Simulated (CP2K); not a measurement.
## Near-edge X-ray absorption of 2-methoxypyridine by TDDFT

Wanted: line positions and strengths at the O K edge of 2-methoxypyridine.

Method: linear-response TDDFT with core-valence separation, all-electron GAPW, in CP2K 2026.2.

Report form: the programs' logs are mostly left out.

## Step 1: The starting structure

Bond lengths: C1–O2 1.424 Å, O2–C3 1.381 Å, C3–C4 1.386 Å, C4–C5 1.391 Å, C5–C6 1.390 Å, C6–C7 1.386 Å, C3–N8 1.351 Å, C7–N8 1.351 Å, C1–H9 1.094 Å, C1–H10 1.096 Å, C1–H11 1.096 Å, C4–H12 1.084 Å, C5–H13 1.086 Å, C6–H14 1.084 Å. Angles: C1–O2–C3 112.9°, O2–C1–H9 107.7°, O2–C1–H10 111.3°, O2–C1–H11 111.3°, H9–C1–H10 107.6°, H9–C1–H11 107.6°, H10–C1–H11 111.1°, O2–C3–C4 116.2°, O2–C3–N8 120.1°, C4–C3–N8 123.7°, C3–C4–C5 118.4°, C3–C4–H12 120.5°, C5–C4–H12 121.2°, C4–C5–C6 119.2°.

## Step 2: Geometry

The start structure is a rough guess, built from the bonding pattern.

run.inp reads:

```
&GLOBAL
  PROJECT mol
  RUN_TYPE GEO_OPT
  PRINT_LEVEL LOW
  PREFERRED_DIAG_LIBRARY SCALAPACK
&END GLOBAL
&MOTION
  &GEO_OPT
    OPTIMIZER BFGS
    MAX_ITER 60
    MAX_FORCE 6.0E-4
    MAX_DR 6.0E-3
    RMS_DR 3.0E-3
  &END GEO_OPT
&END MOTION
&FORCE_EVAL
  &DFT
    BASIS_SET_FILE_NAME BASIS_MOLOPT_UZH
    POTENTIAL_FILE_NAME POTENTIAL_UZH
    CHARGE 0
    &MGRID
      CUTOFF 320
      REL_CUTOFF 40
    &END MGRID
    &SCF
      EPS_SCF 1.0E-6
      MAX_SCF 60
    &END SCF
    &XC
      &XC_FUNCTIONAL PBE
      &END XC_FUNCTIONAL
    &END XC
  &END DFT
  &SUBSYS
    &CELL
      ABC 14 14 14
      PERIODIC XYZ
    &END CELL
    &TOPOLOGY
      &CENTER_COORDINATES
      &END CENTER_COORDINATES
    &END TOPOLOGY
    &COORD
      C    -2.540400    0.424600   -0.640600
      O    -1.422800   -0.255800   -1.201600
      C    -0.286300   -0.157600   -0.422900
      C     0.844100   -0.797300   -0.907600
      C     2.015200   -0.727900   -0.159500
      C     2.013200   -0.024700    1.039900
      C     0.833600    0.582100    1.442000
      N    -0.318100    0.532300    0.737800
      H    -3.386700    0.292100   -1.321800
      H    -2.822800   -0.004900    0.326900
      H    -2.349000    1.499900   -0.554400
      H     0.810000   -1.336800   -1.846900
      H     2.919000   -1.217600   -0.509800
      H     2.908300    0.049200    1.647300
      H     0.782900    1.142400    2.371300
    &END COORD
    &KIND C
      BASIS_SET TZV2P-MOLOPT-PBE-GTH-q4
      POTENTIAL GTH-PBE-q4
    &END KIND
    &KIND O
      BASIS_SET TZV2P-MOLOPT-PBE-GTH-q6
      POTENTIAL GTH-PBE-q6
    &END KIND
    &KIND N
      BASIS_SET TZV2P-MOLOPT-PBE-GTH-q5
      POTENTIAL GTH-PBE-q5
    &END KIND
    &KIND H
      BASIS_SET TZV2P-MOLOPT-PBE-GTH-q1
      POTENTIAL GTH-PBE-q1
    &END KIND
  &END SUBSYS
&END FORCE_EVAL
```

On the command line:

```console
OMP_NUM_THREADS=2 cp2k.psmp -i run.inp -o run.out
```

Elapsed: 9.1 min, on 2 threads of AMD EPYC 7B13 (Zen 3), shared host; peak memory 1.6 GiB.

The optimisation converged. Bond lengths (Å): C1–O2 1.445, O2–C3 1.365, C3–C4 1.409, C3–N8 1.333, C4–C5 1.387, C5–C6 1.404, C6–C7 1.391, C7–N8 1.350, C–H 1.088 to 1.098.

## Step 3: O K edge, PBEh(45%), aug-cc-pVDZ

One atom of each bonding pattern is excited: O2 (bonded to 2 C).

run.inp reads:

```
&GLOBAL
  PROJECT mol
  RUN_TYPE ENERGY
  PRINT_LEVEL LOW
  PREFERRED_DIAG_LIBRARY SCALAPACK
&END GLOBAL
&FORCE_EVAL
  &DFT
    BASIS_SET_FILE_NAME EMSL_BASIS_SETS
    POTENTIAL_FILE_NAME POTENTIAL
    AUTO_BASIS RI_XAS MEDIUM
    CHARGE 0
    &MGRID
      CUTOFF 300
      REL_CUTOFF 50
      NGRIDS 5
    &END MGRID
    &QS
      METHOD GAPW
    &END QS
    &POISSON
      PERIODIC NONE
      PSOLVER WAVELET
    &END POISSON
    &SCF
      SCF_GUESS ATOMIC
      EPS_SCF 1.0E-07
      MAX_SCF 60
    &END SCF
    &XC
      &XC_FUNCTIONAL
        &HYB_GGA_XC_PBEH
          _BETA 0.45
        &END HYB_GGA_XC_PBEH
      &END XC_FUNCTIONAL
      &HF
        FRACTION 0.45
        &MEMORY
          MAX_MEMORY 4800
        &END MEMORY
      &END HF
    &END XC
    &XAS_TDP
      &DONOR_STATES
        DEFINE_EXCITED BY_INDEX
        ATOM_LIST 2
        STATE_TYPES 1s
        N_SEARCH 8
        LOCALIZE
      &END DONOR_STATES
      TAMM_DANCOFF T
      N_EXCITED 30
      GRID O 150 200
      &KERNEL
        RI_REGION 3
        &XC_FUNCTIONAL
          &HYB_GGA_XC_PBEH
            _BETA 0.45
          &END HYB_GGA_XC_PBEH
        &END XC_FUNCTIONAL
        &EXACT_EXCHANGE
          FRACTION 0.45
        &END EXACT_EXCHANGE
      &END KERNEL
    &END XAS_TDP
    &LOCALIZE
    &END LOCALIZE
  &END DFT
  &SUBSYS
    &CELL
      ABC 15 15 15
      PERIODIC NONE
    &END CELL
    &TOPOLOGY
      &CENTER_COORDINATES
      &END CENTER_COORDINATES
    &END TOPOLOGY
    &COORD
      C    -2.586620    0.432053   -0.624896
      O    -1.432530   -0.268276   -1.140432
      C    -0.288091   -0.168315   -0.403044
      C     0.854197   -0.814875   -0.916053
      C     2.027504   -0.731418   -0.180254
      C     2.035085   -0.017254    1.028512
      C     0.851496    0.589180    1.435422
      N    -0.302203    0.521121    0.738046
      H    -3.376400    0.251514   -1.360961
      H    -2.873803    0.040518    0.359611
      H    -2.381337    1.506915   -0.530959
      H     0.795160   -1.352620   -1.860257
      H     2.933883   -1.217149   -0.542458
      H     2.936189    0.066895    1.633163
      H     0.807468    1.161711    2.364558
    &END COORD
    &KIND C
      BASIS_SET aug-cc-pVDZ
      POTENTIAL ALL
    &END KIND
    &KIND O
      BASIS_SET aug-cc-pVDZ
      POTENTIAL ALL
    &END KIND
    &KIND N
      BASIS_SET aug-cc-pVDZ
      POTENTIAL ALL
    &END KIND
    &KIND H
      BASIS_SET aug-cc-pVDZ
      POTENTIAL ALL
    &END KIND
  &END SUBSYS
&END FORCE_EVAL
```

Run time: 2.9 min. Hardware: 2 threads; peak memory 3.4 GiB; 5 min of CPU time.

247 basis functions. The leading line of an atom is its first one with 35 % of the strongest within 2.5 eV of its lowest line over the strength cut. The first lines with a strength over 0.0015, states within 0.01 eV together:

```tsv
atom	energy (eV)	states	strength, one atom
O2 (bonded to 2 C)	531.06	1	0.0121
	532.21	1	0.0229
	533.19	1	0.0016
	533.71	1	0.0036
	533.92	1	0.0036
	534.20	1	0.0135
	534.62	1	0.0068
```

On this uncorrected scale the thresholds (GW2X ionisation energy less its shift, from the run below) lie at O2 534.0 eV; lines above them are discretised continuum.

Broadened with Gaussians of full width 0.5 eV, alike atoms added (oscillator strength per eV; rows of zeros left out):

```tsv
E (eV)	sum
530.50	0.001
530.75	0.008
531.00	0.022
531.25	0.015
531.50	0.003
531.75	0.005
532.00	0.027
532.25	0.043
532.50	0.018
532.75	0.003
533.00	0.003
533.25	0.006
533.50	0.008
533.75	0.015
534.00	0.026
534.25	0.030
534.50	0.026
534.75	0.034
535.00	0.047
535.25	0.031
535.50	0.010
535.75	0.006
536.00	0.007
536.25	0.011
536.50	0.014
536.75	0.012
```

## Step 4: GW2X correction, O K edge

Changed: GW2X switched on. The orbitals of the earlier run with this functional and basis are copied in, so most of the SCF is skipped.

Edit run.inp of step 3 so:

```diff
@@ -25,3 +25,3 @@
     &SCF
-      SCF_GUESS ATOMIC
+      SCF_GUESS RESTART
       EPS_SCF 1.0E-07
@@ -64,2 +64,4 @@
       &END KERNEL
+      &GW2X
+      &END GW2X
     &END XAS_TDP
```

Wall time 57 s (2 threads); peak memory 3.6 GiB; 1.7 min of CPU time.

The closing ENERGY line (-360.612 Ha) differs from the SCF total energy (-362.471 Ha); it is printed after the GW2X step and isn't used here.

Against PBEh(45%) in aug-cc-pVDZ, the leading line moves by +4.61 eV, to 535.67 eV.

```tsv
atom	GW2X shift (eV)	core ionisation energy (eV)	leading line (eV)	term value (eV)
O2	4.61	538.60	535.67	2.93
```

## Step 5: Another basis, O K edge

Changed: basis from aug-cc-pVDZ to pc-1.

Edit run.inp of step 3 so:

```diff
@@ -95,3 +95,3 @@
     &KIND C
-      BASIS_SET aug-cc-pVDZ
+      BASIS_SET pc-1
       POTENTIAL ALL
@@ -99,3 +99,3 @@
     &KIND O
-      BASIS_SET aug-cc-pVDZ
+      BASIS_SET pc-1
       POTENTIAL ALL
@@ -103,3 +103,3 @@
     &KIND N
-      BASIS_SET aug-cc-pVDZ
+      BASIS_SET pc-1
       POTENTIAL ALL
@@ -107,3 +107,3 @@
     &KIND H
-      BASIS_SET aug-cc-pVDZ
+      BASIS_SET pc-1
       POTENTIAL ALL
```

Wall time 98 s (2 threads); peak memory 1.9 GiB; 2.6 min of CPU time.

Against PBEh(45%) in aug-cc-pVDZ, the leading line moves by -0.81 eV, to 530.25 eV; the strength of O2's goes from 0.0121 to 0.0128. The next line of O2 over the strength cut lies 1.49 eV higher, against 1.15.

```tsv
atom	energy (eV)	states	strength, one atom
O2 (bonded to 2 C)	530.25	1	0.0128
	531.74	1	0.0312
	533.40	1	0.0132
	533.52	1	0.0149
```

## Step 6: The O K edge level by level

```tsv
level	exact exchange (%)	O2 (eV)
PBEh(45%)	45	531.06
PBEh(45%) + GW2X	45	535.67
```

Leading lines.

## Step 7: Outcome

- O 1s ionisation energy, PBEh(45%) + GW2X: O2 538.60 eV
- O K edge, leading lines, PBEh(45%) + GW2X: O2 535.67 eV

Lines are vertical, at one geometry, with no vibrational structure. GW2X ionisation energies and lines can be off by 1 to 2 eV either way, and a good line position may hide errors that cancel. These values hold no scalar relativity, about 0.4 eV for O 1s. Rydberg lines, and the discretised continuum above threshold, depend on the basis and the box.

[Logs are printed without paths, hosts, clocks, repeated set-up lines and the standing remarks that a program may print on its own settings, such as how far it seeks lower states.]

[Hosts, paths, dates, database ids (printed as entryN), source tags and the programs' standing remarks are cut or masked in the printed files.]
